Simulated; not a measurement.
## 1T-CrTe2 monolayer in a perpendicular field

What dipole does a perpendicular field induce in the 1T-CrTe2 monolayer? A positive field points along +c.

Main program and level: unnamed code; plane-wave DFT, r2SCAN-D4, built-in PAW, in the first sound run; inputs show where later runs differ.

This is a report of a sequence of runs, with most program output left out.

### 1. Set-up

The cell holds 3 atoms: 2 Te and 1 Cr. Its edges and angles: a = 3.690 Å, b = 3.690 Å, c = 37.355 Å, α = 90.0°, β = 90.0°, γ = 120.0°. Vacuum lies along c.

### 2. Relaxing the slab

The starting cell is a guess, so the in-plane lattice and the atoms are relaxed first, with the slab cut off from its images along the normal.

Contents of input.yaml:

```yaml
crystal:
  lattice:
    - [3.69, 0.0, 0.0]
    - [-1.845, 3.19563374, 0.0]
    - [0.0, 0.0, 37.3553769996]
  atoms:
    - { symbol: Te, position: [0.6666666667, 0.3333333333, 0.4577654242] }
    - { symbol: Cr, position: [0.0, 0.0, 0.5], spin: 3.0 }
    - { symbol: Te, position: [0.3333333333, 0.6666666667, 0.5422345758] }
  periodic: [true, true, false]
magnetization:
  spin_polarized: true
kpoints:
  mp_grid: { grid: [12, 12, 1] }
hamiltonian:
  xc: r2scan
  dispersion: d4
scf:
  occupations: { method: fermi_dirac, width: 0.05 }
  convergence: { dr2_threshold: 1.0e-09 }
relax:
  f_tol: 0.004
  max_steps: 90
  cell: {}
output:
  write_potential: true
  write_density: true
  volumetric_format: npy
```

Command:

```sh
$ dft run input.yaml --threads 4 --pin off --max-ram 12288MiB --backend cpu --events-out ev --progress --plain --runs-dir out
```

The job ended after 2.8 min (4 threads of Arm Neoverse V1, shared host; peak memory 1.9 GiB).

Step by step:

| step | energy less that of the first step (eV) | largest force component (eV/Å) | volume (Å³) |
| --- | --- | --- | --- |
| 1 | 0.0000 | 0.7587 | 440.49 |
| 2 | -0.0117 | 0.6145 | 438.54 |
| 3 | -0.0709 | 0.0628 | 439.83 |
| 4 | -0.0715 | 0.0064 | 439.31 |
| 5 | -0.0715 | 0.0004 | 439.12 |
| 6* | -0.0715 | 0.0004 | 439.12 |

Relaxation steps marked * repeat the geometry before them on a plane-wave basis chosen anew for their cell, so energy and pressure can jump there.

Forces are held to the 12 operations that the run works with; a distortion that breaks them can't arise in this run.

```
cell as run  before  after  change
      a (Å)   3.690  3.684  -0.2 %
      b (Å)   3.690  3.684  -0.2 %
```

The atoms that moved most (Å, along periodic axes as changes of fractional coordinates times the final cell, across vacuum about the mean position):

```
atom     dx     dy      dz  length
 Te1  0.000  0.000  -0.099   0.099
 Te3  0.000  0.000   0.099   0.099
```

Final coordinates:

```xyz
3
Lattice="3.6843 0.0000 0.0000 -1.8421 3.1907 0.0000 0.0000 0.0000 37.3554" Properties=species:S:1:pos:R:3
Te    1.8421    1.0636   17.0008
Cr    0.0000    0.0000   18.6777
Te    0.0000    2.1271   20.3545
```

This step gave:

| Item | Value |
| --- | --- |
| energy at zero smearing | -17373.6422 eV |
| total moment | 2.555 μB |
| site moments | -0.1845, 2.947, -0.1845 μB |

Site moment by atom:

```
atom  site moment (μB)
 Te1             -0.18
 Cr2              2.95
 Te3             -0.18
```

The lattice constant a goes from 3.690 to 3.684 Å.

### 3. Atoms held, field 0

A sawtooth potential applies the field, turning back in the middle of the vacuum. With the dipole correction the typed value is the field outside the slab. The induced dipole is small, so the SCF threshold is tight.

The cell differs from the one that the last finished run ended in (c 37.355 → 21.354 Å).

Contents of input.yaml:

```yaml
crystal:
  lattice:
    - [3.684261004, 0.0, 0.0]
    - [-1.842130502, 3.1906636236, 0.0]
    - [0.0, 0.0, 21.3536826678]
  atoms:
    - { symbol: Te, position: [0.6666666667, 0.3333333333, 0.4214729675], spin: -0.18 }
    - { symbol: Cr, position: [0.0, 0.0, 0.5], spin: 2.95 }
    - { symbol: Te, position: [0.3333333333, 0.6666666667, 0.5785270325], spin: -0.18 }
magnetization:
  spin_polarized: true
kpoints:
  mp_grid: { grid: [18, 18, 1] }
  band_path:
    path: [[0, 0, 0], [0.5, 0, 0], [0.33333333, 0.33333333, 0], [0, 0, 0]]
    npoints: 16
hamiltonian:
  xc: r2scan
  dispersion: d4
scf:
  occupations: { method: fermi_dirac, width: 0.02585 }
  convergence: { dr2_threshold: 1.0e-10 }
efield:
  axis: 3
  dipole_correction: true
  ramp_position: 0.97
  ramp_width: 0.06
  amplitude: 0
output:
  dos: { projected: true, e_range: [-6, 5] }
  bader: true
  write_potential: true
  write_density: true
  volumetric_format: npy
  elf: true
```

Elapsed: 80 s, on 4 threads; peak memory 1.4 GiB; 5.2 min of CPU time.

This step gave:

```yaml
energy_at_zero_smearing: -17373.6490 eV
total_moment: 2.530 μB
site_moments: -0.1906, 2.945, -0.1906 μB
work_function_upper_face: 5.540 eV
dipole_along_the_normal: -6.67e-9 e·Å
```

Running mean over a fixed 2.5 Å (it still follows the layers) of the planar mean; the ramp of the sawtooth is left out. The electron's electrostatic potential energy less the Fermi level by z:

z (Å), electron's electrostatic potential energy less the Fermi level (eV) and a bar from the least value:
```
      3.0       5.54 ##############################
      3.5       5.54 ##############################
      4.0       5.54 ##############################
      4.5       5.54 ##############################
      5.0       5.54 ##############################
      5.5       5.52 ##############################
      6.0       5.48 ##############################
      6.5       5.27 #############################
      7.0       4.44 ###########################
      7.5       3.08 #######################
      8.0       2.12 ####################
      8.5       0.52 ###############
      9.0      -1.23 ##########
      9.5      -2.79 #####
     10.0      -3.61 ###
     10.5      -4.49 
     11.0      -4.26 #
     11.5      -3.39 ###
     12.0      -2.43 ######
     12.5      -0.71 ###########
     13.0       1.03 #################
     13.5       2.43 #####################
     14.0       3.43 ########################
     14.5       4.79 ############################
     15.0       5.36 #############################
     15.5       5.50 ##############################
     16.0       5.53 ##############################
     16.5       5.54 ##############################
     17.0       5.54 ##############################
     17.5       5.54 ##############################
     18.0       5.54 ##############################
```

The density of states has structure finer than the step of the table below, so its rows give means over 0.2 eV, whole bins alone (the curve runs from -6 to 1.99 eV). Peaks (eV: height): total -3.74: 5.53, -1.95: 5.32, -1.78: 5.08, -1.53: 5.62, -1.26: 6.51, -0.84: 5.72, -0.71: 7.06; up -3.74: 3.92, -1.95: 4.37, -1.81: 3.41, -1.56: 3.47, -1.26: 4.37, -0.84: 3.84, -0.71: 4.61; down -3.68: 2.26, -2.50: 2.00, -1.78: 2.16, -1.53: 2.24, -1.40: 2.76, -1.15: 2.57, -0.68: 2.74.

Density of states against energy, zero at the Fermi level; means over each step; values in states/eV a cell:

| energy (eV) | total | up | down |
| --- | --- | --- | --- |
| -5.2 | 0 | 0 | 0 |
| -5.0 | 0.252 | 0.252 | 0 |
| -4.8 | 0.696 | 0.451 | 0.246 |
| -4.6 | 0.924 | 0.483 | 0.441 |
| -4.4 | 1.14 | 0.673 | 0.465 |
| -4.2 | 1.48 | 0.874 | 0.610 |
| -4.0 | 2.26 | 0.857 | 1.40 |
| -3.8 | 3.79 | 2.31 | 1.48 |
| -3.6 | 3.10 | 1.57 | 1.52 |
| -3.4 | 2.21 | 1.07 | 1.14 |
| -3.2 | 1.76 | 0.661 | 1.10 |
| -3.0 | 1.36 | 0.920 | 0.439 |
| -2.8 | 2.30 | 1.92 | 0.375 |
| -2.6 | 2.29 | 1.53 | 0.751 |
| -2.4 | 2.73 | 1.03 | 1.70 |
| -2.2 | 3.06 | 1.93 | 1.13 |
| -2.0 | 4.31 | 3.25 | 1.06 |
| -1.8 | 4.10 | 2.61 | 1.49 |
| -1.6 | 4.47 | 2.67 | 1.80 |
| -1.4 | 4.36 | 2.28 | 2.09 |
| -1.2 | 4.91 | 2.61 | 2.30 |
| -1.0 | 3.89 | 1.81 | 2.08 |
| -0.8 | 4.33 | 2.26 | 2.07 |
| -0.6 | 4.44 | 2.68 | 1.76 |
| -0.4 | 3.04 | 2.47 | 0.570 |
| -0.2 | 1.81 | 1.41 | 0.400 |
| 0.0 | 1.22 | 0.902 | 0.319 |
| 0.2 | 0.968 | 0.696 | 0.272 |
| 0.4 | 0.785 | 0.553 | 0.232 |
| 0.6 | 0.651 | 0.454 | 0.197 |
| 0.8 | 0.530 | 0.361 | 0.169 |
| 1.0 | 0.451 | 0.310 | 0.141 |
| 1.2 | 0.378 | 0.257 | 0.121 |
| 1.4 | 0.635 | 0.550 | 0.0854 |
| 1.6 | 1.11 | 1.10 | 0.00916 |
| 1.8 | 1.80 | 1.36 | 0.449 |

Projected DOS per atom over height of the atomic layer and energy from the Fermi level. Layers: Te Cr Te from below.

Values in states/eV, 22 rows by 3 columns, each cell a mean:
```
0.38 0.85 0.38
0.27 0.31 0.27
0.17 0.06 0.17
0.22 0.11 0.22
0.30 0.19 0.30
0.42 0.37 0.42
0.85 0.99 0.85
1.26 1.84 1.26
1.15 1.95 1.15
1.30 2.07 1.30
1.10 1.99 1.10
0.93 1.36 0.93
0.80 0.84 0.80
0.53 0.74 0.53
0.75 0.41 0.75
1.36 0.62 1.36
0.93 0.37 0.93
0.45 0.32 0.45
0.28 0.21 0.28
0.04 0.04 0.04
0.00 0.00 0.00
0.00 0.00 0.00
```
Columns: height of the atomic layer (Å) from 9 to 12.4; rows upwards: energy from the Fermi level (eV) from -5.96 to 1.96.

Projected DOS per atom, spin up over height of the atomic layer and energy from the Fermi level. Layers: Te Cr Te from below.

Ten even steps from '0' (0.00 states/eV) to '9' (1.73 states/eV), each cell a mean:
```
222
111
000
000
101
111
353
282
181
292
393
262
131
232
111
424
212
111
000
000
000
000
```
Columns: height of the atomic layer (Å) from 9 to 12.4; rows upwards: energy from the Fermi level (eV) from -5.96 to 1.96.

Projected DOS per atom, spin down over height of the atomic layer and energy from the Fermi level. Layers: Te Cr Te from below.

Ten even steps from '_' (0.000 states/eV) to '@' (0.834 states/eV), each cell a mean:
```
__==__
______
______
______
..__..
..__..
--__--
@@==@@
@@**@@
@@==@@
**--**
++::++
++..++
::__::
++..++
##..##
**..**
::..::
..__..
______
______
______
```
Columns: height of the atomic layer (Å) from 9 to 12.4; rows upwards: energy from the Fermi level (eV) from -5.96 to 1.96.

Deep bands are left out, so band numbers here count from the lowest band kept and differ from the log's. The electronic bands at the labelled points (eV, zero at the Fermi level; # counts the bands kept):

```
  point  up #6  up #7  up #8  up #9  down #3  down #4  down #5  down #6
      Γ  -1.16  -0.98   1.92   1.92    -0.68    -0.68     1.56     1.56
halfway  -1.36  -0.62  -0.14   0.95    -1.98    -0.86    -0.73     0.14
      M  -1.32  -0.86  -0.68  -0.30    -1.69    -1.59    -1.14    -0.52
halfway  -1.69  -0.88  -0.63  -0.47    -2.15    -1.83    -1.57    -1.43
      K  -1.90  -1.03  -0.52  -0.52    -3.52    -2.76    -1.46    -1.46
halfway  -1.23  -0.72  -0.18   0.34    -2.30    -1.24    -0.91    -0.57
      Γ  -1.16  -0.98   1.92   1.92    -0.68    -0.68     1.56     1.56
```

Spin density in the ca plane at fractional y = 0.000, with atoms of Cr within 0.2 Å of it.

Values in e/Å³, 6 rows by 16 columns, each cell a mean:
```
0.0 0.0 0.0 0.0 0.0 0.0 0.0 0.0 0.9 0.9 0.0 0.0 0.0 0.0 0.0 0.0
0.0 0.0 0.0 0.0 0.0 0.0 0.0 0.0 0.1 0.1 0.0 0.0 0.0 0.0 0.0 0.0
0.0 0.0 0.0 0.0 0.0 0.0 0.0 0.0 0.0 0.0 0.0 0.0 0.0 0.0 0.0 0.0
0.0 0.0 0.0 0.0 0.0 0.0 0.0 0.0 0.0 0.0 0.0 0.0 0.0 0.0 0.0 0.0
0.0 0.0 0.0 0.0 0.0 0.0 0.0 0.0 0.2 0.2 0.0 0.0 0.0 0.0 0.0 0.0
0.0 0.0 0.0 0.0 0.0 0.0 0.0 0.0 1.5 1.5 0.0 0.0 0.0 0.0 0.0 0.0
```
Columns run along c (16.0 Å, from fractional 0.09 to 0.84 of the cell), rows up along a (3.7 Å). Atoms in or near the plane, at fractional coordinates: Cr at (0.50, 0.00).

Electrostatic potential energy in the ca plane at fractional y = 0.000, with atoms of Cr within 0.2 Å of it. With pseudopotentials it is smooth inside the atoms' cores, unlike the true potential.

Ten even steps from '0' (-27 eV) to '9' (5 eV), each cell a mean:
```
99999999999999999999972000068999999999999999
99999999999999999999886100378899999999999999
99999999999999999988887656788889999999999999
99999999999999999876678888876678999999999999
99999999999999999875468899875467999999999999
99999999999999999875568888876568999999999999
99999999999999999987778777887778999999999999
99999999999999999998887423578889999999999999
99999999999999999999884000168999999999999999
99999999999999999999972000058999999999999999
```
Columns run along c (16.0 Å, from fractional 0.09 to 0.84 of the cell; values clipped at the 3rd and 97th percentile), rows up along a (3.7 Å). Atoms in or near the plane, at fractional coordinates: Cr at (0.50, 0.00).

ELF in the ca plane at fractional y = 0.000, with atoms of Cr within 0.2 Å of it. It is the smooth field of the valence electrons, not physical close to the nuclei.

Ten even steps from '0' (0.00) to '9' (0.92), each cell a mean:
```
00000000000000000001213798511110000000000000
00000000000000001123431354224432100000000000
00000000000000013556664211256665421000000000
00000000000000246776666312566667753100000000
00000000000001357776566423565567764200000000
00000000000001257776566422566567764100000000
00000000000000135666665211466666542000000000
00000000000000002345552232135543210000000000
00000000000000000012222587312221000000000000
00000000000000000001113899611100000000000000
```
Columns run along c (16.0 Å, from fractional 0.09 to 0.84 of the cell), rows up along a (3.7 Å). Atoms in or near the plane, at fractional coordinates: Cr at (0.50, 0.00).

The work function of the upper face is 5.54 eV.

### 4. Single point, field 0.1 V/Å

Changes to input.yaml since step 3:

```diff
@@ -25,8 +25,6 @@
   dipole_correction: true
-  ramp_position: 0.97
-  ramp_width: 0.06
-  amplitude: 0
+  ramp_position: 0.9569
+  ramp_width: 0.0862
+  amplitude: 0.1
 output:
-  dos: { projected: true, e_range: [-6, 5] }
-  bader: true
   write_potential: true
@@ -34,2 +32 @@
   volumetric_format: npy
-  elf: true
```

It took 74 s on 4 threads; peak memory 1.4 GiB; 4.8 min of CPU time.

The dipole is 0.0388 e·Å.

### 5. Single point, field -0.1 V/Å

Changes to input.yaml since step 4:

```diff
@@ -27,3 +27,3 @@
   ramp_width: 0.0862
-  amplitude: 0.1
+  amplitude: -0.1
 output:
```

Wall time 74 s (4 threads); peak memory 1.4 GiB; 4.8 min of CPU time.

The dipole is -0.0388 e·Å.

### 6. Single point, field 0.2 V/Å

Changes to input.yaml since step 5:

```diff
@@ -27,3 +27,3 @@
   ramp_width: 0.0862
-  amplitude: -0.1
+  amplitude: 0.2
 output:
```

Run time: 75 s. Hardware: 4 threads; peak memory 1.4 GiB; 4.8 min of CPU time.

The dipole is 0.0776 e·Å.

### 7. Single point, field -0.2 V/Å

Changes to input.yaml since step 6:

```diff
@@ -27,3 +27,3 @@
   ramp_width: 0.0862
-  amplitude: 0.2
+  amplitude: -0.2
 output:
```

Run time: 75 s. Hardware: 4 threads; peak memory 1.4 GiB; 4.8 min of CPU time.

The dipole is -0.0776 e·Å.

### 8. Single point, field 0.35 V/Å

Changes to input.yaml since step 7:

```diff
@@ -25,6 +25,8 @@
   dipole_correction: true
-  ramp_position: 0.9569
-  ramp_width: 0.0862
-  amplitude: -0.2
+  ramp_position: 0.9295
+  ramp_width: 0.141
+  amplitude: 0.35
 output:
+  dos: { projected: true, e_range: [-6, 5] }
+  bader: true
   write_potential: true
@@ -32 +34,2 @@
   volumetric_format: npy
+  elf: true
```

Run time: 75 s. Hardware: 4 threads; peak memory 1.5 GiB; 4.9 min of CPU time.

The dipole is 0.136 e·Å.

### 9. Response, atoms held

This step: plane-wave DFT, r2SCAN-D4, built-in PAW; response to a field along the normal, atoms held.

The dipoles give the slope, and the difference of two potentials shows where the field is screened.

This step gave:

```yaml
equivalent_conductor_thickness_p_eps_0ae: 5.971 Å
distance_between_the_outer_atoms: 3.354 Å
```

Dipole of the cell against applied field:

```
applied field (V/Å)  dipole of the cell (e·Å)
             -0.200                   -0.0776
             -0.100                   -0.0388
              0.000                         0
              0.100                    0.0388
              0.200                    0.0776
              0.350                     0.136
```

The total moment stays at 2.53 μB for applied field from -0.2 to 0.35 V/Å.

Local field over the applied field, running mean. From the potentials at -0.1 and 0.1 V/Å; running mean over 2.5 Å. The local field over applied field by z:

| z (Å) | local field over applied field |
| --- | --- |
| 4.5 | 0.998 |
| 5.0 | 0.993 |
| 5.5 | 0.979 |
| 6.0 | 0.943 |
| 6.5 | 0.863 |
| 7.0 | 0.727 |
| 7.5 | 0.559 |
| 8.0 | 0.384 |
| 8.5 | 0.223 |
| 9.0 | 0.105 |
| 9.5 | 0.0540 |
| 10.0 | 0.0365 |
| 10.5 | 0.0245 |
| 11.0 | 0.0269 |
| 11.5 | 0.0410 |
| 12.0 | 0.0628 |
| 12.5 | 0.132 |
| 13.0 | 0.267 |
| 13.5 | 0.435 |
| 14.0 | 0.609 |
| 14.5 | 0.772 |
| 15.0 | 0.892 |
| 15.5 | 0.957 |
| 16.0 | 0.985 |
| 16.5 | 0.995 |
| 17.0 | 0.998 |

Electrons, planar mean, per unit field. The induced electron density by z:

```
z (Å)  induced electron density (e/Å³ per V/Å)
  4.5                                   9.6e-6
  5.0                                   3.1e-5
  5.5                                   9.4e-5
  6.0                                   2.8e-4
  6.5                                   7.6e-4
  7.0                                  0.00176
  7.5                                  0.00310
  8.0                                  0.00304
  8.5                                   9.8e-4
  9.0                                   6.8e-4
  9.5                                   5.1e-4
 10.0                                  -6.2e-4
 10.5                                  -3.6e-4
 11.0                                   6.8e-4
 11.5                                   1.5e-4
 12.0                                  -4.7e-4
 12.5                                  -8.0e-4
 13.0                                 -0.00141
 13.5                                 -0.00337
 14.0                                 -0.00274
 14.5                                 -0.00140
 15.0                                  -5.7e-4
 15.5                                  -2.0e-4
 16.0                                  -6.8e-5
 16.5                                  -2.2e-5
 17.0                                  -6.8e-6
```

By hand: between -0.1 and 0.1 V/Å the dipole changes by 0.07758 e·Å, a slope of 0.3879 e·Å²/V. A perfect conductor of thickness t has p = ε₀AEt, so t = 180.95 × 0.3879 / 11.755 = 5.97 Å (e/ε₀ = 180.95 V·Å, A in Å²).

The induced dipole is that of a conductor 5.97 Å thick.

### 10. Field on, atoms free, field 0.1 V/Å

This step: plane-wave DFT, r2SCAN-D4, built-in PAW.

Now the atoms may follow the field. A weak field makes forces of meV/Å to tens of meV/Å, so the force tolerance is set well below the usual one.

input.yaml, the sections that differ from step 8:

```yaml
kpoints:
  mp_grid: { grid: [12, 12, 1] }
efield:
  axis: 3
  dipole_correction: true
  ramp_position: 0.9569
  ramp_width: 0.0862
  amplitude: 0.1
relax:
  f_tol: 0.001
  max_steps: 60
output:
  write_potential: true
  write_density: true
  volumetric_format: npy
# crystal, magnetization, hamiltonian, scf: as in step 8
```

Wall time 45 s (4 threads); peak memory 1.2 GiB.

Hardly anything moved in the relaxation; the energy changed by under 0.2 meV an atom.

Numbers from this step:

| Quantity | Value |
| --- | --- |
| energy at zero smearing | -17373.6443 eV |
| total moment | 2.578 μB |
| site moments | -0.1793, 2.950, -0.1797 μB |
| dipole along the normal | 0.03880 e·Å |

Site moment by atom:

```
atom  site moment (μB)
 Te1             -0.18
 Cr2              2.95
 Te3             -0.18
```

The dipole is 0.0388 e·Å.

### 11. Relaxing in the field, field -0.1 V/Å

The opposite sign, again from the field-free geometry; the difference of the two cancels what relaxes without a field.

Changes to input.yaml since step 10:

```diff
@@ -24,3 +24,3 @@
   ramp_width: 0.0862
-  amplitude: 0.1
+  amplitude: -0.1
 relax:
```

Run time: 44 s. Hardware: 4 threads; peak memory 1.2 GiB.

Hardly anything moved in the relaxation; the energy changed by under 0.2 meV an atom.

This step gave:

```
site moments            : -0.1797, 2.950, -0.1793 μB
dipole along the normal : -0.03880 e·Å
```

The dipole is -0.0388 e·Å.

(Part 1 of 2 ends here.)

[Logs are printed without paths, hosts, clocks, repeated set-up lines and the standing remarks that a program may print on its own settings, such as how far it seeks lower states.]

[Hosts, paths, dates, database ids (printed as entryN), source tags and the programs' standing remarks are cut or masked in the printed files.]

[Maps of the electrostatic potential energy from the program leave out the sawtooth potential of an applied field or a dipole correction, so their vacuum need not be flat; planar profiles and work functions include it.]

[The density of states shown here was stored with 400 of the rows of the run's finer table, so its peaks can read low, often by over a quarter, or be missed, and its means over a window can be off by a tenth or more.]
